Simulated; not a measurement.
**Al(111): modes of surface species**

Aim: bond lengths and vibrational modes of species bound on Al(111).

Method: DFT PBE, scalar-relativistic, plane waves, PAW; PAW set soft_1.

## 1. The bulk crystal behind the slab

Symmetry: Fm-3m, No. 225, cubic system. Conventional cell: a = 4.040 Å, b = 4.040 Å, c = 4.040 Å, α = 90.00°, β = 90.00°, γ = 90.00°. Nearest to Al lie 12 Al at 2.86 Å.

## 2. Relaxation of the host

The host crystal is relaxed at the same level, and its volume sets the scale of the cells that follow.

input.yaml reads:

```yaml
crystal:
  lattice:
    - [0.0, 2.02, 2.02]
    - [2.02, 0.0, 2.02]
    - [2.02, 2.02, 0.0]
  atoms:
    - { symbol: Al, position: [0.0, 0.0, 0.0] }
kpoints:
  mp_grid: { grid: [22, 22, 22] }
hamiltonian:
  xc: pbe
  pseudopotentials: { kind: paw, paw: { folder: soft_1 } }
scf:
  occupations: { method: methfessel_paxton, width: 0.15 }
output:
  forces: true
  stress: true
  eigenvalues: true
relax:
  adjacent_minimum: "off"
  f_tol: 0.002
  max_steps: 60
  cell: { stress_tol: 0.02 }
```

Command:

```
$ dft run input.yaml --threads 8 --pin off --max-ram 20480MiB --backend cpu --events-out ev --progress --plain --runs-dir out
```

Numbers of over 12 decimals in the logs are rounded to 6 here.

The program printed:

```text
The last accepted step is kept in <dir> (removed where the run ends without a failure and the disk answers)
Engine: dft, x86_64-unknown-linux-gnu
Pseudopotentials: kind: paw
Pseudopotential: Al, paw, valence charge 3, recommended cutoff 420 eV (normal), soft_1/Al.paw
Functional definition: PBE
  parameter kappa = 0.804
  parameter beta = 0.066725
  exchange = pbe_x(kappa = kappa, mu = beta*pi^2/3)
[...]
k-point 327: bands = ["6.7322", "7.4873", "7.9762", "9.2070", "22.5996", "23.8902"]
--- Relaxed structure (2 steps of the walk, 2 accepted, 1 SCFs on fresh bases) ---
  F+E_penalty+E_count = -537.50490789 eV   max|allowed force component| = 0.000e0 eV/Å   (the final SCF, on the basis selected at the relaxed cell)
  cell:  # Å, volume = 16.4953 Å³
    - [0, 2.020427, 2.020427]
    - [2.020427, 0, 2.020427]
    - [2.020427, 2.020427, 0]
  atoms:
    - { symbol: Al, position: [0.0, 0.0, 0.0] }
[key lines of the parts left out:]
SCF converged after 2 iterations
Free energy (F): -537.504908 eV
Fermi energy:    7.900573 eV
P = ⅓ Tr σ = -0.0053 GPa (-0.053 kbar)
```

The job ended after 1.5 s (8 threads of Intel Xeon at 2.70GHz, shared host; peak memory 0.35 GiB; 7.7 s of CPU time).

Little changed from the start: no atom moved by 0.005 Å and no cell edge by 0.1 %.

Numbers from this step:

```yaml
pressure: -0.005259 GPa
volume_per_atom: 16.50 Å³
gap_on_the_k_mesh: 0 eV
```

The forces vanish by symmetry.

## 3. Relaxation in the fixed cell: H at the fcc hollow site, 1 monolayer

The slab carries H at the fcc hollow site, 1 monolayer. Its plane takes the lattice constant of the bulk relaxed at this level. The lowest layers are held, and the other atoms relax. The program lengthens the typed cell of 22.6 Å along the normal to 38.9 Å, as its cut-off of the electrostatics needs, and moves no atom.

System of this step: H at the fcc hollow site, 1 monolayer on Al(111). The cell holds 5 atoms: 4 Al and 1 H. Cell: a = 2.857 Å, b = 2.857 Å, c = 38.898 Å, α = 90.0°, β = 90.0°, γ = 60.0°. It derives from Al. Vacuum lies along c.

input.yaml reads:

```yaml
crystal:
  lattice:
    - [2.8573139551, 0.0, 0.0]
    - [1.4286619786, 2.4745030397, 0.0]
    - [0.0, 0.0, 22.552256907]
  atoms:
    - { symbol: Al, position: [0.0, 0.0, 0.332631] }
    - { symbol: Al, position: [0.333333, 0.333333, 0.436079] }
    - { symbol: Al, position: [0.666667, 0.666667, 0.539528] }
    - { symbol: Al, position: [0.0, 0.0, 0.642976] }
    - { symbol: H, position: [0.333333, 0.333333, 0.667369] }
  periodic: [true, true, false]
kpoints:
  mp_grid: { grid: [12, 12, 1] }
hamiltonian:
  xc: pbe
  pseudopotentials: { kind: paw, paw: { folder: soft_1 } }
scf:
  occupations: { method: methfessel_paxton, width: 0.15 }
output:
  forces: true
  eigenvalues: true
relax:
  adjacent_minimum: "off"
  f_tol: 0.003
  max_steps: 120
  constraints: [{ sites: [0, 1] }]
```

The program printed:

```text
Warning: crystal.periodic: the lattice vector that does not repeat stood 0.000° off the slab's normal, 22.552 Å along it as the deck builds it. The run solves the slab on a vector along the normal, 38.898 Å long, with every atom where it was (on the deck's vector they left 15.00 Å outside them, and the widest stretch free of ions among them is 2.33 Å). A fractional position that the run reports is one of the run's ce [...]
Warning: the atoms were moved onto the symmetric positions of the space group found under crystal.symmetry.tolerance 1.0e-5 (fractional; no operation is sought that the atoms, as they stand in a round, miss by more than twice it, and no atom is moved by as much as it), and the run uses the moved positions. Before a round's move an operation carried an atom to 3.43e-6 Å from where it should land, the largest such dist [...]
[...]
crystal.periodic: the lattice vector that does not repeat stood 0.000° off the slab's normal, 22.552 Å along it as the deck builds it. The run solves the slab on a vector along the normal, 38.898 Å long, with every atom where it was (on the deck's vector they left 15.00 Å outside them, and the widest stretch free of ions among them is 2.33 Å). A fractional position that the run reports is one of the run's cell, which [...]
[...]
Crystal: 5 atoms, lattice volume = 275.027 Å³
Basis set: ecut = 420 eV, 5385 PW (Γ), exchange–correlation on 40×40×540 points (8 copies of the dense FFT grid, shifted against one another)
Bands: 12, of which v1, the nominal top of the filled ones, is band 7 counted from 1 (6 counted from 0)
Symmetry: 6 space group operations
[...]
k-points: 19 of 144 (time reversal used)
[...]
SCF iter   1: F=—  HF=-2165.400374 eV  |F-HF|=—  |Δ(HF+E_count)|=         —  Δρ=2.23e-2  dr2=4.87e0  ethr=3.10e-3  ⟨swp⟩=12.3  Hψ=2722  notcnv=0
[...]
SCF iter  10: F=-2164.483784 eV  HF=-2164.483784 eV  |F-HF|=7.14e-9  |Δ(HF+E_count)|=   1.01e-8  S|Δr|=    0.00e0  Δρ=4.93e-7  dr2=5.55e-9  ethr=2.35e-10  ⟨swp⟩=4.5  Hψ=915  notcnv=0
SCF 1 converged in 10 iterations: F = -2164.483784 eV  dr2 = 5.55e-9
[...]
relax step   1: F+E_penalty+E_count = -2164.48378438 eV  Δ(F+E_penalty+E_count) = +0.000e0 eV  max|allowed force component| = 1.281e0 eV/Å  Δτ_max = 0.0000 Å  (10 SCF iters, dr2 threshold 2.25e-7 eV, accepted)
[...]
SCF iter   5: F=-2164.742533 eV  HF=-2164.742538 eV  |F-HF|=4.91e-6  |Δ(HF+E_count)|=   5.37e-6  S|Δr|=    0.00e0  Δρ=3.85e-5  dr2=1.08e-5  ethr=7.69e-7  ⟨swp⟩=12.6  Hψ=1936  notcnv=0
SCF 2 converged in 5 iterations: F = -2164.742533 eV  dr2 = 1.08e-5
[...]
relax step   2: F+E_penalty+E_count = -2164.74253302 eV  Δ(F+E_penalty+E_count) = -2.587e-1 eV  max|allowed force component| = 6.019e-1 eV/Å  Δτ_max = 0.1917 Å  (5 SCF iters, dr2 threshold 1.00e-4 eV, accepted)
[...]
SCF iter   1: F=—  HF=-2164.813482 eV  |F-HF|=—  |Δ(HF+E_count)|=         —  Δρ=4.49e-3  dr2=7.39e-2  ethr=4.60e-4  ⟨swp⟩=2.3  Hψ=1404  notcnv=0  defer=11
eigensolver tolerance schedule calibrated: the retry pair's looser diagonalisation under-reported the residual by θ = 0.19 (0.23/decade); ethr = c·dr2/N_el runs at the constant in force after the calibration composes with the one it found (an armed cap, an earlier calibration), c = 1.9e-2
[...]
SCF iter   2: F=—  HF=-2164.802495 eV  |F-HF|=—  |Δ(HF+E_count)|=   1.10e-2  S|Δr|=    0.00e0  Δρ=6.73e-4  dr2=1.62e-2  ethr=1.08e-4  ⟨swp⟩=2.1  Hψ=399  notcnv=0  defer=11
[...]
SCF iter   5: F=-2164.802304 eV  HF=-2164.802306 eV  |F-HF|=1.67e-6  |Δ(HF+E_count)|=   1.68e-5  S|Δr|=    0.00e0  Δρ=2.34e-5  dr2=6.19e-6  ethr=3.30e-8  ⟨swp⟩=13.1  Hψ=1981  notcnv=0
SCF 3 converged in 5 iterations: F = -2164.802304 eV  dr2 = 6.19e-6
[...]
relax step   3: F+E_penalty+E_count = -2164.80230401 eV  Δ(F+E_penalty+E_count) = -5.977e-2 eV  max|allowed force component| = 1.108e-1 eV/Å  Δτ_max = 0.1800 Å  (5 SCF iters, dr2 threshold 2.26e-5 eV, accepted)
[...]
relax step   4: F+E_penalty+E_count = -2164.80443775 eV  Δ(F+E_penalty+E_count) = -2.134e-3 eV  max|allowed force component| = 2.182e-2 eV/Å  Δτ_max = 0.0488 Å  (7 SCF iters, dr2 threshold 7.67e-7 eV, accepted)
[...]
relax step   5: F+E_penalty+E_count = -2164.80450390 eV  Δ(F+E_penalty+E_count) = -6.614e-5 eV  max|allowed force component| = 9.980e-4 eV/Å  Δτ_max = 0.0039 Å  (7 SCF iters, dr2 threshold 2.97e-8 eV, accepted)
[...]
SCF iter   3: F=-2164.804504 eV  HF=-2164.804504 eV  |F-HF|=1.09e-9  |Δ(HF+E_count)|=   2.15e-9  S|Δr|=    0.00e0  Δρ=4.88e-7  dr2=1.97e-9  ethr=6.60e-11  ⟨swp⟩=4.8  Hψ=949  notcnv=0
SCF 6 converged in 3 iterations: F = -2164.804504 eV  dr2 = 1.97e-9
relax step   6: F+E_penalty+E_count = -2164.80450389 eV  Δ(F+E_penalty+E_count) = +1.464e-9 eV  max|allowed force component| = 9.883e-4 eV/Å  Δτ_max = 0.0000 Å  (3 SCF iters, accepted)
SCF converged after 3 iterations
[...]
Free energy (F): -2164.804504 eV
[...]
Internal energy: -2164.809770 eV  (E = F + TS)
E sigma→0 (E₀):  -2164.805821 eV
Entropy (-TS):   0.005267 eV (1.053 meV/atom)
Fermi energy:    -4.053183 eV
[...]
--- Forces (eV/Å), atoms counted from 1 ---
  atom   1  Al    -0.00000000     0.00000000    -0.09965488
  atom   2  Al     0.00000000    -0.00000000     0.09996759
  atom   3  Al     0.00000000    -0.00000000     0.00025928
  atom   4  Al    -0.00000000    -0.00000000    -0.00098828
  atom   5  H      0.00000000     0.00000000     0.00040868
  max |Σ_I F_I| component: 7.62e-6 eV/Å
--- Band table (eV; the first three rows and the last of 19) ---
  k-point 0: bands = [... 3 lower, -10.8336, -8.2456, -5.2023, -2.3423, -0.7579 (-0.7599°), -0.0447, 0.4637, 0.9324, ... 1 higher]
  k-point 1: bands = [... 3 lower, -10.6746, -8.0913, -5.0494, -2.1881, -0.6001 (-0.6020°), 0.1188, 0.6261, 1.0934, ... 1 higher]
  k-point 2: bands = [... 3 lower, -10.2008, -7.6315, -4.6000, -1.7456, -0.1874 (-0.1885°), 0.5648 (0.5090°?), 0.8866, 1.2151, ... 1 higher]
  k-point 18: bands = [... 3 lower, -6.7837, -6.4270, -6.1635, -5.8546, -4.6827, -3.9873, -3.0900, -2.5565, ... 1 higher]
  ° read free of the cell's end (the report's vacuum.weakly_bound_levels)
  °? not known for the slab's own: over its row's bound_up_to_ev there, or no deeper under its free states than its continued_xc_part_ev in size
--- Relaxed structure (6 steps of the walk, 6 accepted, 0 SCFs on fresh bases) ---
  F+E_penalty+E_count = -2164.80450389 eV   max|allowed force component| = 9.883e-4 eV/Å
  cell:  # Å, volume = 275.0270 Å³
    - [2.857312, -2.887357563674125e-6, 0.0]
    - [1.428658, 2.474503, 0.0]
    - [0.0, 0.0, 38.898195]
  atoms:
    - { symbol: Al, position: [2.0354082608512626e-17, 3.700739886113241e-18, 0.192852] }
    - { symbol: Al, position: [0.333333, 0.333333, 0.252828] }
    - { symbol: Al, position: [0.666667, 0.666667, 0.313096] }
    - { symbol: Al, position: [1.6866203164098143e-17, 4.768038244255352e-18, 0.371439] }
    - { symbol: H, position: [0.333333, 0.333333, 0.397673] }
```

It took 9.9 s on 8 threads; peak memory 0.66 GiB.

Step by step:

```csv
step,energy less that of the first step (eV),largest force component (eV/Å)
1,0.0000,1.2811
2,-0.2587,0.6019
3,-0.3185,0.1108
4,-0.3207,0.0218
5,-0.3207,0.0010
6,-0.3207,0.0010
```

The run keeps the 6 symmetry operations that it works with, so distortions that break them were not tested.

The atoms that moved most (Å):

```csv
atom,dx,dy,dz,length
H5,0.000,0.000,0.418,0.418
Al4,0.000,0.000,-0.052,0.052
Al3,0.000,0.000,0.011,0.011
```

Final coordinates:

```xyz
5
Lattice="2.8573 0.0000 0.0000 1.4287 2.4745 0.0000 0.0000 0.0000 38.8982" Properties=species:S:1:pos:R:3
Al    0.0000    0.0000    7.5016
Al    1.4287    0.8248    9.8346
Al    2.8573    1.6497   12.1789
Al    0.0000    0.0000   14.4483
H     1.4287    0.8248   15.4688
```

The largest force component left on a free atom is 0.99 meV/Å.

## 4. Force constants among chosen sites: H at the fcc hollow site, 1 monolayer

Only 2 sites are displaced (1 Al and 1 H), with their periodic images, and all others stay at rest. This gives the modes that are localised on these sites for less work than the whole matrix.

input.yaml, the sections that differ from step 3:

```yaml
crystal:
  lattice:
    - [2.8573119736, -2.8874e-06, 0.0]
    - [1.4286584873, 2.474503312, 0.0]
    - [0.0, 0.0, 38.8981947451]
  atoms:
    - { symbol: Al, position: [0.0, 0.0, 0.1928516173] }
    - { symbol: Al, position: [0.3333333333, 0.3333333333, 0.2528283306] }
    - { symbol: Al, position: [0.6666666667, 0.6666666667, 0.3130964142] }
    - { symbol: Al, position: [0.0, 0.0, 0.3714392705] }
    - { symbol: H, position: [0.3333333333, 0.3333333333, 0.3976731449] }
  periodic: [true, true, false]
output:
  eigenvalues: true
phonons:
  method: fd
  supercell: [1, 1, 1]
  displaced_sites: [3, 4]
  rigid_motions: translations
# kpoints, hamiltonian, scf: as in step 3
# relax: removed
```

The program printed:

```text
[...]
Crystal: 5 atoms, lattice volume = 275.027 Å³
Basis set: ecut = 420 eV, 5385 PW (Γ), exchange–correlation on 40×40×540 points (8 copies of the dense FFT grid, shifted against one another)
Bands: 12, of which v1, the nominal top of the filled ones, is band 7 counted from 1 (6 counted from 0)
Symmetry: 6 space group operations
k-points: 19 of 144 (time reversal used)
[...]
SCF iter   1: F=—  HF=-2165.489915 eV  |F-HF|=—  |Δ(HF+E_count)|=         —  Δρ=1.90e-2  dr2=4.10e0  ethr=3.10e-3  ⟨swp⟩=12.5  Hψ=2719  notcnv=0
[...]
SCF iter  11: F=-2164.804504 eV  HF=-2164.804504 eV  |F-HF|=9.32e-10  |Δ(HF+E_count)|=   3.77e-9  S|Δr|=    0.00e0  Δρ=7.70e-8  dr2=5.26e-11  ethr=1.00e-12  ⟨swp⟩=14.8  Hψ=2169  notcnv=0
SCF 1 converged in 11 iterations: F = -2164.804504 eV  dr2 = 5.26e-11
[...]
Symmetry: 2 space group operations
k-points: 43 of 144 (time reversal used)
[...]
SCF iter   8: F=-2164.804494 eV  HF=-2164.804494 eV  |F-HF|=4.55e-13  |Δ(HF+E_count)|=  8.23e-11  S|Δr|=    0.00e0  Δρ=5.69e-9  dr2=6.75e-13  ethr=1.00e-12  ⟨swp⟩=7.6  Hψ=2498  notcnv=0
SCF 2 converged in 8 iterations: F = -2164.804494 eV  dr2 = 6.75e-13
[...]
SCF iter   7: F=-2164.804497 eV  HF=-2164.804497 eV  |F-HF|=1.59e-11  |Δ(HF+E_count)|=  7.73e-12  S|Δr|=    0.00e0  Δρ=5.17e-9  dr2=3.75e-13  ethr=1.00e-12  ⟨swp⟩=6.1  Hψ=2599  notcnv=0
SCF 3 converged in 7 iterations: F = -2164.804497 eV  dr2 = 3.75e-13
[...]
SCF iter   8: F=-2164.804500 eV  HF=-2164.804500 eV  |F-HF|=6.37e-12  |Δ(HF+E_count)|=  1.18e-10  S|Δr|=    0.00e0  Δρ=5.99e-9  dr2=7.57e-13  ethr=1.00e-12  ⟨swp⟩=7.9  Hψ=2570  notcnv=0
SCF 4 converged in 8 iterations: F = -2164.804500 eV  dr2 = 7.57e-13
[...]
SCF iter   7: F=-2164.804499 eV  HF=-2164.804499 eV  |F-HF|=7.73e-12  |Δ(HF+E_count)|=  5.46e-12  S|Δr|=    0.00e0  Δρ=4.30e-9  dr2=1.82e-13  ethr=1.00e-12  ⟨swp⟩=6.6  Hψ=2171  notcnv=0
SCF 5 converged in 7 iterations: F = -2164.804499 eV  dr2 = 1.82e-13
SCF converged after 11 iterations
[...]
Free energy (F): -2164.804504 eV
[...]
Internal energy: -2164.809771 eV  (E = F + TS)
E sigma→0 (E₀):  -2164.805821 eV
Entropy (-TS):   0.005267 eV (1.053 meV/atom)
Fermi energy:    -4.053186 eV
[...]
--- Forces (eV/Å), atoms counted from 1 ---
  atom   1  Al     0.00000000     0.00000000    -0.09965268
  atom   2  Al     0.00000000     0.00000000     0.09997881
  atom   3  Al    -0.00000000     0.00000000     0.00026224
  atom   4  Al    -0.00000000     0.00000000    -0.00100141
  atom   5  H      0.00000000     0.00000000     0.00041432
  max |Σ_I F_I| component: 1.28e-6 eV/Å
--- Band table (eV; the first three rows and the last of 19) ---
  k-point 0: bands = [... 3 lower, -10.8336, -8.2456, -5.2023, -2.3423, -0.7579 (-0.7599°), -0.0446, 0.4643, 0.9331, ... 1 higher]
  k-point 1: bands = [... 3 lower, -10.6746, -8.0913, -5.0494, -2.1881, -0.6001 (-0.6020°), 0.1189, 0.6266, 1.0941, ... 1 higher]
  k-point 2: bands = [... 3 lower, -10.2008, -7.6315, -4.6000, -1.7456, -0.1874 (-0.1885°), 0.5649 (0.5091°?), 0.8868, 1.2154, ... 1 higher]
  k-point 18: bands = [... 3 lower, -6.7837, -6.4270, -6.1635, -5.8546, -4.6827, -3.9873, -3.0900, -2.5565, ... 1 higher]
  ° read free of the cell's end (the report's vacuum.weakly_bound_levels)
[...]
--- Phonons: 4 displaced members + reference (amplitude 0.0025 Å, Σ member SCF iterations 30) ---
  symmetry images taken by strict's conditions (phonons.symmetry_images: auto; settled by no image being taken that strict refuses)
  force constants formed among 2 of 5 sites (Al 3, H 4); the other 3 at rest. The modes move the named sites alone.
  the frequencies, the zero-point energy and the sums are of the block with the acoustic sum rule laid on its rows. Row sums over every site: 6.3e-5 eV/Å² at the most
  transpose residual: 4.5e-5 eV/Å²
  largest component of a force at the reference: 1.0e-3 eV/Å on a named site, 1.0e-1 eV/Å on a site at rest
  frequencies among the named sites at Γ of the cell (cm⁻¹): 77.99 77.99 167.21 408.91 408.91 923.71
  unstable modes among the named sites: 0
  frequencies as built, with no sum rule (cm⁻¹): 77.99 77.99 167.22 408.92 408.92 923.70
  zero-point energy: 0.127997 eV/cell   skipped modes (ω ≤ 0): 0
  not written: the harmonic force-constant file, the file of eigenvectors (these modes' are written with the force constants), the density of states and the dispersion, which are of every site
```

Wall time 11 s (8 threads); peak memory 0.68 GiB.

The other atoms of the cell are at rest; shares are of the kinetic energy, a minus sign marks an imaginary mode, and where like sites share a mode the one named is one choice of several. Modes of the displaced sites:

```csv
mode,frequency (cm⁻¹),share of Al (%),share of H (%),site with the largest share,its share (%)
1,78.0,95,5,Al4,95
2,78.0,95,5,Al4,95
3,167.2,96,4,Al4,96
4,408.9,5,95,H5,95
5,408.9,5,95,H5,95
6,923.7,4,96,H5,96
```

The same force constants with another mass on the added atoms, against the natural mean mass; listed are the real modes with at least half of their motion on these atoms, followed through small steps of mass, less those that pass through avoided crossings, where the squared overlap of new and old mass-weighted patterns is under 0.8. Modes after a change of mass:

```csv
substitution,mode,frequency (cm⁻¹),after (cm⁻¹),ratio
D for H,4,408.9,296.6,1.379
D for H,5,408.9,296.6,1.379
D for H,6,923.7,665.2,1.389
```

The highest mode of the block lies at 923.7 cm⁻¹; the acoustic sum rule moved it by 0.0 cm⁻¹.

(Continued in part 2 of 2.)

[Logs are printed without paths, hosts, clocks, repeated set-up lines and the standing remarks that a program may print on its own settings, such as how far it seeks lower states.]

[Hosts, paths, dates, database ids (printed as entryN), source tags and the programs' standing remarks are cut or masked in the printed files.]
